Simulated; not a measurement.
# Structural relaxation of random alloy of the zinc-blende GaP-InP line, x = 0.25 (64 atoms)

Aim: bring random alloy of the zinc-blende GaP-InP line, x = 0.25 (64 atoms) to a nearby minimum of the energy and see what moves.

Program: an electronic-structure code. Level of theory: Kohn-Sham DFT, PBE, PAW (set soft_2), plane waves. Results are calculated unless marked as measured.

Report form: the programs' logs are mostly left out.

### 1. Set-up

The cell holds 64 atoms: 24 Ga, 32 P and 8 In. Cell: a = 11.245 Å, b = 11.245 Å, c = 11.245 Å, α = 90.0°, β = 90.0°, γ = 90.0°. It derives from GaP (zinc-blende GaP-InP) and InP, repeated 2×2×2. Zinc-blende GaP-InP: 64 atoms, 8 of 32 Ga sites given to In at random, cell and internal coordinates interpolated linearly between the end members (Vegard's rule); not relaxed, displaced by a Gaussian of 0.02 Å. Lattice constants are starting values near those of PBE.

Limits known from the start: The host structure and its lattice constant were typed by rule, without a check against the phase diagram. Only the Γ point is sampled in the main run, in a cell whose shortest periodic width is 11 Å.

### 2. Single point at the start

A single point comes first, to see the forces before anything moves.

input.yaml reads:

```yaml
crystal:
  lattice:
    - [11.245, 0.0, 0.0]
    - [0.0, 11.245, 0.0]
    - [0.0, 0.0, 11.245]
  atoms:
    - { symbol: Ga, position: [0.00289, 0.99891, 0.99906] }
    - { symbol: P, position: [0.12309, 0.12654, 0.12091] }
    - { symbol: Ga, position: [0.0031, 0.24865, 0.25057] }
    - { symbol: P, position: [0.12456, 0.3776, 0.37134] }
    - { symbol: Ga, position: [0.24943, 0.99932, 0.25202] }
    - { symbol: P, position: [0.37304, 0.12469, 0.37344] }
    - { symbol: Ga, position: [0.25008, 0.25104, 0.99804] }
    - { symbol: P, position: [0.37704, 0.3766, 0.12589] }
[... 52 atom lines left out ...]
    - { symbol: Ga, position: [0.74774, 0.50056, 0.75089] }
    - { symbol: P, position: [0.8773, 0.6248, 0.8739] }
    - { symbol: Ga, position: [0.751, 0.75043, 0.5005] }
    - { symbol: P, position: [0.87487, 0.87706, 0.62566] }
kpoints:
  mp_grid: { grid: [1, 1, 1] }
hamiltonian:
  xc: pbe
scf:
  occupations: { method: fermi_dirac, width: 0.025 }
output:
  forces: true
```

Run with:

```bash
$ dft run input.yaml --threads 4 --pin off --max-ram 8192MiB --backend cpu --events-out ev --progress --plain --runs-dir out
```

Wall time 20 s (4 threads of Arm Neoverse V1, shared host); peak memory 1.7 GiB; 73 s of CPU time.

Numbers from this run:

* free energy: -159772.9344 eV
* free energy per atom: -2496.4521 eV/atom
* SCF cycles: 9
* r.m.s. force component: 0.5674 eV/Å
* longest force: 2.308 eV/Å
* Fermi energy: 7.266 eV

The r.m.s. force component of 0.57 eV/Å sets the starting point.

Length of the force by element:

```csv
element,coordination,atoms,mean length of the force (eV/Å),spread,least,most
Ga,all,24,0.302,0.157,0.0372,0.672
In,all,8,0.404,0.195,0.147,0.798
P,all,32,1.19,0.615,0.183,2.31
```

### 3. Cell and atoms relaxed

Cell and atoms are freed together, to release stress as well as forces.

Changes to input.yaml since step 2:

```diff
@@ -15 +15,5 @@
   forces: true
+relax:
+  f_tol: 0.04
+  max_steps: 150
+  cell: {}
```

Wall time 80 s (4 threads); peak memory 1.8 GiB; 5 min of CPU time.

Relaxation path:

| step | energy less that of the first step (eV) | largest force component (eV/Å) | pressure (GPa) | volume (Å³) |
| --- | --- | --- | --- | --- |
| 1 | 0.0000 | 2.3043 | 1.05 | 1421.93 |
| 2 | -2.7822 | 0.2684 | -0.65 | 1437.58 |
| 3 | -2.8743 | 0.0411 | 0.01 | 1424.36 |
| 4 | -2.8759 | 0.0073 | 0.00 | 1424.40 |
| 5* | -2.8759 | 0.0073 | 0.00 | 1424.40 |

Relaxation steps marked * repeat the geometry before them on a plane-wave basis chosen anew for their cell, so energy and pressure can jump there.

```
     cell as run  before   after  change
           a (Å)  11.245  11.248  +0.0 %
           b (Å)  11.245  11.256  +0.1 %
           c (Å)  11.245  11.251  +0.0 %
           β (°)   90.00   90.01  +0.0 %
volume (Å³/atom)   22.22   22.26  +0.2 %
```

The atoms that moved most (Å, as changes of fractional coordinates times the final cell):

```
atom      dx      dy      dz  length
 P36  -0.010  -0.191   0.006   0.191
 P22   0.032  -0.027  -0.186   0.191
 P62  -0.108  -0.088   0.129   0.190
 P32   0.032   0.178   0.020   0.182
 P26   0.145  -0.073   0.079   0.181
 P40   0.115  -0.104  -0.091   0.180
 P48  -0.081  -0.130   0.078   0.172
 P20   0.058   0.109  -0.115   0.168
```

The relaxation changed the energy by -44.9 meV/atom, and atoms moved by 0.11 Å r.m.s., 0.19 Å at most.

### 4. Local order after relaxation

Bonds before and after, by the cutoffs listed below:

```csv
pair,bonds before,bonds after,mean before (Å),mean after (Å),spread before (Å),spread after (Å)
P-Ga,96,96,2.435,2.403,0.027,0.015
P-In,32,32,2.435,2.543,0.026,0.011
```

Density 4.18 g/cm³, 22.26 Å³ an atom.

g(r), total and by pair (bins of 0.2 Å):

```
r (Å)  total   P-P  P-Ga   P-In  Ga-Ga  Ga-In  In-In
 2.30   1.92  0.00  5.10   0.00   0.00   0.00   0.00
 2.50   4.06  0.00  7.15  11.05   0.00   0.00   0.00
 2.70   0.00  0.00  0.00   0.00   0.00   0.00   0.00
 2.90   0.00  0.00  0.00   0.00   0.00   0.00   0.00
 3.10   0.00  0.00  0.00   0.00   0.00   0.00   0.00
 3.30   0.00  0.00  0.00   0.00   0.00   0.00   0.00
 3.50   0.00  0.00  0.00   0.00   0.00   0.00   0.00
 3.70   0.10  0.39  0.00   0.00   0.00   0.00   0.00
 3.90   4.69  9.49  0.00   0.00  11.81   6.40   3.37
 4.10   1.67  2.51  0.00   0.00   2.06   6.15  11.73
 4.30   0.26  1.05  0.00   0.00   0.00   0.00   0.00
 4.50   1.21  0.00  2.61   1.82   0.00   0.00   0.00
 4.70   3.29  0.00  6.46   6.94   0.00   0.00   0.00
 4.90   0.39  0.00  0.72   0.94   0.00   0.00   0.00
 5.10   0.00  0.00  0.00   0.00   0.00   0.00   0.00
 5.30   0.02  0.08  0.00   0.00   0.00   0.00   0.00
 5.50   0.67  1.38  0.00   0.00   1.34   1.15   1.75
 5.70   0.93  1.64  0.00   0.00   2.15   1.84   2.73
 5.90   0.34  0.26  0.67   0.19   0.00   0.00   0.00
 6.10   1.96  0.00  3.98   3.67   0.00   0.00   0.00
 6.30   0.60  0.00  1.03   1.73   0.00   0.00   0.00
 6.50   0.00  0.00  0.00   0.00   0.00   0.00   0.00
 6.70   0.66  2.15  0.00   0.00   0.77   0.13   0.00
 6.90   3.33  5.39  0.00   0.00   7.55   8.78   5.92
 7.10   0.85  1.37  0.82   0.48   0.32   1.01   0.00
 7.30   1.89  0.04  3.74   3.79   0.00   0.00   0.00
 7.50   0.41  0.00  0.74   1.04   0.00   0.00   0.00
 7.70   0.11  0.39  0.00   0.00   0.07   0.00   0.00
```

Bonds by pair of elements; cutoffs follow the first minimum of g(r), held within bounds set by covalent radii, and pairs that aren't listed don't count as bonded:

| pair A-B | cutoff (Å) | bonds | mean length (Å) | spread (Å) | shortest (Å) | B about A | A about B |
| --- | --- | --- | --- | --- | --- | --- | --- |
| P-Ga | 2.83 | 96 | 2.40 | 0.015 | 2.36 | 3 | 4 |
| P-In | 2.98 | 32 | 2.54 | 0.011 | 2.52 | 1 | 4 |

How many atoms have how many bonded neighbours:

```csv
element,mean,4
Ga,4,24
In,4,8
P,4,32
```

Bond angles (no mean is given where the spread exceeds 20°):

```csv
angle,count,mean (°),spread (°)
P-Ga-P,144,110,2.3
Ga-P-Ga,110,111,2
Ga-P-In,68,108,2.3
P-In-P,48,110,2.2
In-P-In,14,106,1.6
```

Rings of the network by King's shortest-path rule, up to 12 atoms, one path for each pair of neighbours; H, halogens, alkali and alkaline-earth atoms are left out, and the last column divides by all other atoms, bonded or not:

```csv
ring size (atoms),rings,per network atom
6,128,2
```

For some of the pairs, g(r) has its first main peak near 3.93 Å (P-P), 2.40 Å (P-Ga), 2.53 Å (P-In), 3.95 Å (Ga-Ga), 4.00 Å (Ga-In) and 4.05 Å (In-In). With the cutoffs above, all Ga atoms have 4, all In atoms have 4 and all P atoms have 4 bonded neighbours. The P-Ga-P angle averages 110° with a spread of 2°. All rings counted have 6 atoms.

### 5. Single point at the relaxed geometry

One more single point at the end of the walk gives the fuller output and checks the residual forces.

input.yaml reads:

```yaml
crystal:
  lattice:
    - [11.24756, -0.00044, -0.00137]
    - [-0.00044, 11.2564, -0.00066]
    - [-0.00137, -0.00066, 11.25059]
  atoms:
    - { symbol: Ga, position: [0.00064, 0.00418, 0.99975] }
    - { symbol: P, position: [0.12678, 0.12532, 0.12329] }
    - { symbol: Ga, position: [0.00276, 0.24788, 0.24541] }
    - { symbol: P, position: [0.1327, 0.36716, 0.36695] }
    [... 54 atom lines left out ...]
    - { symbol: In, position: [0.5015, 0.75219, 0.75425] }
    - { symbol: P, position: [0.63054, 0.88505, 0.88251] }
    - { symbol: Ga, position: [0.74969, 0.49535, 0.75502] }
    - { symbol: P, position: [0.86766, 0.61697, 0.88537] }
    - { symbol: Ga, position: [0.74534, 0.7549, 0.50086] }
    - { symbol: P, position: [0.86188, 0.87778, 0.62708] }
kpoints:
  mp_grid: { grid: [1, 1, 1] }
hamiltonian:
  xc: pbe
scf:
  occupations: { method: fermi_dirac, width: 0.025 }
output:
  forces: true
  stress: true
  populations: true
  dos:
    method: { smearing: { sigma: 0.08 } }
    de: 0.05
    projected: { site_lists: { Ga: [Ga], In: [In], P: [P] } }
  eigenvalues: true
  write_density: true
  write_potential: true
  volumetric_format: npy
```

Wall time 31 s (4 threads); peak memory 1.8 GiB; 1.9 min of CPU time.

Numbers from this run:

- free energy: -159775.8103 eV
- free energy per atom: -2496.4970 eV/atom
- SCF cycles: 8
- pressure: 0.0002108 GPa
- r.m.s. force component: 0.00277 eV/Å
- longest force: 0.00998 eV/Å
- Fermi energy: 7.232 eV
- gap (highest filled to lowest empty level): 1.077 eV
- spilling of the projection: 0.002549

Löwdin charges by element (they lack the spilled electrons, 0.023 e an atom on average):

```
element  coordination  atoms  mean charge (e)  spread   least    most
     Ga           all     24           0.0806  0.0058  0.0704  0.0919
     In           all      8             0.32  0.0038   0.314   0.326
      P           all     32          -0.0945  0.0577  -0.218  -0.029
```

Charge against the make-up of the first shell:

| In neighbours of P | atoms | mean charge (e) |
| --- | --- | --- |
| 0 | 11 | -0.032 |
| 1 | 13 | -0.095 |
| 2 | 5 | -0.155 |
| 3 | 3 | -0.217 |

Density of states as counts of states in windows of 1 eV (from the Fermi level), total and the larger projections:

```
from (eV)  to (eV)  total   P p  Ga p  Ga s   P s   Ga d  In d
      -16      -15  214.1   0.8   0.2   0.0   1.3  210.6   1.1
      -15      -14  105.9   0.5   0.1   0.0   0.5   27.2  77.4
      -14      -13    0.0   0.0   0.0   0.0   0.0    0.0   0.0
      -13      -12    2.0   0.0   0.0   0.8   1.1    0.0   0.0
      -12      -11   13.3   0.6   2.4   2.7   6.2    0.2   0.1
      -11      -10   31.8   1.1   5.7   4.0  16.9    0.6   0.4
      -10       -9   16.9   0.0   3.8   0.0  11.1    0.4   0.3
       -9       -8    0.0   0.0   0.0   0.0   0.0    0.0   0.0
       -8       -7    7.6   3.4   0.1   3.9   0.0    0.0   0.0
       -7       -6   18.7   8.3   1.4   6.2   0.4    0.0   0.0
       -6       -5   23.7  10.2   2.0   5.1   2.8    0.1   0.1
       -5       -4   12.3   5.8   0.8   2.3   2.2    0.1   0.0
       -4       -3   57.9  35.4  15.5   0.8   0.5    0.2   0.1
       -3       -2   23.6  16.8   5.1   0.0   0.0    0.1   0.1
       -2       -1   42.2  31.9   7.0   0.0   0.0    0.2   0.1
       -1        0    6.0   5.3   0.3   0.0   0.0    0.0   0.0
        0        1    9.9   0.8   1.5   3.0   3.0    0.0   0.0
        1        2   24.1   4.9   6.5   3.9   2.3    0.0   0.0
        2        3   34.1   8.3   7.6   4.6   4.7    0.0   0.0
        3        4   28.2   9.5   7.2   2.8   0.4    0.0   0.0
```

The levels nearest the highest filled one (over half full), pooled over k-points and spins:

```csv
level less the highest filled one (eV),occupation
-0.848,2
-0.821,2
-0.79,2
-0.0127,2
-0.0063,2
0,2
1.08,0
1.34,0
1.39,0
1.47,0
1.48,0
1.68,0
```

Electrostatic potential energy in the ac plane at fractional y = 0.003, with atoms of Ga and In within 0.2 Å of it. With pseudopotentials it is smooth inside the atoms' cores, unlike the true potential.

Ten even steps from '0' (-16 eV) to '9' (11 eV), each cell a mean:
```
00379999999986100037999999998610
24689999999998532478999999999853
88899999999999888889999999999988
99999876568899999999987667889999
99999730014799999999873001589999
99998500001699999999850000279999
99998620003799999999851000389999
99999864347899999999985324789999
89999998888888999999998888999999
46889999999988876789999999999875
00479999999987310158999999998610
00068999999985000027999999997300
00169999999986100027999999998400
12689999999998532368999999998741
78889999999999888889999999999987
99999887778999999999988777899999
99999741015899999999873002689999
99998610001699999999840000379999
99998610002799999999850000389999
99999852136899999999875224789999
99999988788999999999998888899999
67889999999998766788999999999886
01589999999987300158999999998731
00279999999985000027999999998500
```
Columns run along a (11.2 Å; values clipped at the 3rd and 97th percentile), rows up along c (11.3 Å). Atoms in or near the plane, at fractional coordinates: Ga at (0.00, 0.00), Ga at (0.25, 0.25), In at (0.00, 0.50), Ga at (0.25, 0.76), Ga at (0.50, 0.00), Ga at (0.75, 0.25), Ga at (0.50, 0.50), Ga at (0.75, 0.75).

Valence density in the ac plane at fractional y = 0.003, with atoms of Ga and In within 0.2 Å of it. It is the smooth field of the valence electrons, not physical close to the nuclei.

Values in e/Å³, 13 rows by 16 columns, each cell a mean:
```
 6  0  0  0  0  0  0  3  5  0  0  0  0  0  0  3
 0  0  0  0  0  0  0  0  0  0  0  0  0  0  0  0
 0  0  0  3  7  0  0  0  0  0  0  3  5  0  0  0
 0  0  0  4 10  0  0  0  0  0  0  6 10  0  0  0
 0  0  0  0  0  0  0  0  0  0  0  0  0  0  0  0
 2  0  0  0  0  0  0  1  2  0  0  0  0  0  0  1
 7  1  0  0  0  0  0  7 15  0  0  0  0  0  0  5
 1  0  0  0  0  0  0  0  1  0  0  0  0  0  0  1
 0  0  0  0  0  0  0  0  0  0  0  0  0  0  0  0
 0  0  0  6 16  1  0  0  0  0  0  9 13  0  0  0
 0  0  0  1  3  0  0  0  0  0  0  1  2  0  0  0
 0  0  0  0  0  0  0  0  0  0  0  0  0  0  0  0
11  0  0  0  0  0  0  6 12  0  0  0  0  0  0  5
```
Columns run along a (11.2 Å), rows up along c (11.3 Å). Atoms in or near the plane, at fractional coordinates: Ga at (0.00, 0.00), Ga at (0.25, 0.25), In at (0.00, 0.50), Ga at (0.25, 0.76), Ga at (0.50, 0.00), Ga at (0.75, 0.25), Ga at (0.50, 0.50), Ga at (0.75, 0.75).

Mean Löwdin charges: Ga +0.08, In +0.32, P -0.09 e. Charges this small depend on the projection, at times even in sign. The charge on P changes by -0.062 e for each In neighbour that takes the place of another kind, on average.

A closer look about In19, one of the 8 In atoms: 17 atoms, nearest first, numbered in the order of the input, with positions taken from that point.

| atom | x | y | z | distance (Å) | bonds | Löwdin charge (e) |
| --- | --- | --- | --- | --- | --- | --- |
| In19 | 0.00 | 0.00 | 0.00 | 0.00 | 4 | 0.31 |
| P20 | 1.48 | 1.50 | 1.38 | 2.52 | 4 | -0.22 |
| P54 | -1.47 | -1.34 | 1.56 | 2.53 | 4 | -0.22 |
| P56 | -1.49 | 1.49 | -1.42 | 2.54 | 4 | -0.10 |
| P18 | 1.47 | -1.53 | -1.42 | 2.55 | 4 | -0.10 |
| Ga23 | 2.84 | -0.03 | -2.72 | 3.93 | 4 | 0.09 |
| Ga1 | 0.01 | 2.84 | -2.74 | 3.94 | 4 | 0.08 |
| Ga55 | -2.84 | 0.01 | -2.74 | 3.94 | 4 | 0.08 |
| Ga17 | 0.02 | -2.89 | -2.76 | 4.00 | 4 | 0.07 |
| Ga37 | -2.86 | 2.83 | 0.04 | 4.02 | 4 | 0.09 |
| In53 | -2.83 | -2.85 | 0.03 | 4.02 | 4 | 0.33 |
| Ga5 | 2.86 | 2.84 | 0.02 | 4.03 | 4 | 0.08 |
| In31 | 2.87 | 0.00 | 2.86 | 4.05 | 4 | 0.32 |
| Ga21 | 2.85 | -2.90 | -0.01 | 4.06 | 4 | 0.08 |
| In9 | -0.02 | 2.86 | 2.89 | 4.07 | 4 | 0.32 |
| Ga63 | -2.86 | 0.03 | 2.90 | 4.07 | 4 | 0.08 |
| In25 | 0.00 | -2.91 | 2.91 | 4.12 | 4 | 0.32 |

The column of bonds counts only the pairs P-Ga within 2.83 Å, P-In within 2.98 Å; other neighbours, such as metal atoms beside each other in a compound, aren't counted, and periodic images can show an atom twice.

### 6. K-mesh 2×2×2

A denser mesh tests the sampling of the Brillouin zone.

Changes to input.yaml since step 5:

```diff
@@ -8,3 +8,3 @@
 kpoints:
-  mp_grid: { grid: [1, 1, 1] }
+  mp_grid: { grid: [2, 2, 2] }
 hamiltonian:
@@ -22,4 +22 @@
   eigenvalues: true
-  write_density: true
-  write_potential: true
-  volumetric_format: npy
```

Wall time 5.1 min (4 threads); peak memory 6 GiB.

The program notes that it cut back its work space to fit the memory limit.

Geometry and reference: those of the single point at the relaxed geometry.

Forces differ from those of the single point at the relaxed geometry by 8.7 meV/Å r.m.s.; the energy by -70 meV/atom, the pressure by -0.25 GPa and the gap by +0.013 eV. It took 5.1 min and 8 cycles; the reference's time can't be set against it, since the two runs asked for unlike analyses.

### 7. Functional HSE06

HSE06 mixes in a quarter of exact exchange at short range, which counters self-interaction, at a higher cost.

This step: Kohn-Sham DFT, HSE06, PAW (set soft_2), plane waves.

Changes to input.yaml since step 6:

```diff
@@ -8,5 +8,5 @@
 kpoints:
-  mp_grid: { grid: [2, 2, 2] }
+  mp_grid: { grid: [1, 1, 1] }
 hamiltonian:
-  xc: pbe
+  xc: hse06
 scf:
```

It took 7.8 min on 4 threads; peak memory 4 GiB.

The program notes that the exchange threshold is loose for the stress and the SCF threshold is loose for the stress.

Geometry and reference: those of the single point at the relaxed geometry.

Forces differ from those of the single point at the relaxed geometry by 20 meV/Å r.m.s.; the pressure by -1.9 GPa and the gap by +0.92 eV. It took 7.8 min and 23 cycles; the reference's time can't be set against it, since the two runs asked for unlike analyses.

Read from the output:

```yaml
free_energy: -159837.4251 eV
free_energy_per_atom: -2497.4598 eV/atom
scf_cycles: 23
pressure: -1.877 GPa
r_m_s_force_component: 0.0196 eV/Å
longest_force: 0.07585 eV/Å
fermi_energy: 7.238 eV
spacing_of_highest_filled_and_lowest_empty_level: 1.994 eV
spilling_of_the_projection: 0.002615
```

(Continued in part 2 of 2.)

[Logs are printed without paths, hosts, clocks, repeated set-up lines and the standing remarks that a program may print on its own settings, such as how far it seeks lower states.]

[Hosts, paths, dates, database ids (printed as entryN), source tags and the programs' standing remarks are cut or masked in the printed files.]
